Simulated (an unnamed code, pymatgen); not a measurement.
**Powder pattern of MoPbS2N**

Space group P4/mmm (no. 123), a = 4.9158 Å, c = 3.8195 Å.

```csv
site,atom,x,y,z
1a,Pb,0,0,0
1d,Mo,1/2,1/2,1/2
2e,S,1/2,0,1/2
1c,N,1/2,1/2,0
```

The structure is made up (other elements in a known structure type) and was relaxed with DFT (r2SCAN) in that symmetry; it need not be stable.

Q: Which lines appear with Cu Kα (mean) X-rays, λ = 1.54184 Å between 5° and 80°, and how strong are they (lines of intensity 2 or more; isotropic B of 0.95 Å² (Pb), 1.06 Å² (Mo), 1.8 Å² (S) and 2.03 Å² (N))?

| 2θ (°) | d (Å) | I | hkl |
| --- | --- | --- | --- |
| 18.045 | 4.9158 | 15.0 | 100 |
| 25.628 | 3.4760 | 54.0 | 110 |
| 29.619 | 3.0161 | 100.0 | 101 |
| 34.901 | 2.5708 | 26.0 | 111 |
| 36.559 | 2.4579 | 48.1 | 200 |
| 41.057 | 2.1984 | 4.5 | 210 |
| 47.616 | 1.9098 | 10.4 | 002 |
| 47.734 | 1.9053 | 50.9 | 211 |
| 51.325 | 1.7801 | 2.5 | 102 |
| 52.664 | 1.7380 | 14.9 | 220 |
| 54.850 | 1.6738 | 12.5 | 112 |
| 59.462 | 1.5545 | 9.6 | 310 |
| 61.488 | 1.5080 | 17.4 | 202 |
| 61.587 | 1.5059 | 11.1 | 301 |
| 64.650 | 1.4417 | 2.5 | 212 |
| 64.746 | 1.4398 | 6.9 | 311 |
| 73.705 | 1.2854 | 9.4 | 222 |
| 73.796 | 1.2840 | 12.4 | 321 |
| 77.437 | 1.2325 | 5.3 | 103 |
| 77.703 | 1.2289 | 4.0 | 400 |
| 79.502 | 1.2056 | 7.5 | 312 |

The strongest lines are 101 at 29.62°, 110 at 25.63° and 211 at 47.73°. These are simulated lines (pymatgen; kinematic powder X-ray diffraction, neutral independent atoms without anomalous dispersion, Lorentz-polarisation factor of an unpolarised beam without monochromator).

Intensity goes as |F|² × multiplicity × Lorentz-polarisation factor, with F = Σ f exp(−B s²) × Σ exp 2πi(hx + ky + lz) over the elements, s = sin θ/λ (f in electrons):

| hkl | s (Å⁻¹) | Pb: f·T × phase sum | Mo: f·T × phase sum | S: f·T × phase sum | N: f·T × phase sum | abs F | m | LP | I |
| --- | --- | --- | --- | --- | --- | --- | --- | --- | --- |
| 101 | 0.166 | 70.50 × (1.00) | 34.06 × (1.00) | 11.51 × (0.00) | 4.84 × (-1.00) | 99.7 | 8 | 27.8 | 100.0 |
| 211 | 0.262 | 60.44 × (1.00) | 27.90 × (1.00) | 8.56 × (0.00) | 3.19 × (-1.00) | 85.2 | 16 | 9.7 | 50.9 |
| 200 | 0.203 | 66.61 × (1.00) | 31.61 × (1.00) | 10.23 × (2.00) | 4.15 × (1.00) | 122.8 | 4 | 17.6 | 48.1 |

For 101, |F| is 75 % of what all atoms in phase would give; for 211 it is 78 %.

Measured cost of the runs behind these results (MoPbS2N), all on 4 threads of Arm Neoverse V1, shared host:

| program | run | level | atoms | k-mesh | cutoff | wall time |
| --- | --- | --- | --- | --- | --- | --- |
| pymatgen | X-ray powder pattern | – | – | – | – | 1.5 s |
| unnamed code | cell relaxation | r2SCAN | 5 | 6×6×6 | 500 eV | 32 s |

[Logs are printed without paths, hosts, clocks, repeated set-up lines and the standing remarks that a program may print on its own settings, such as how far it seeks lower states.]

[A formula made up here can match a known compound.]
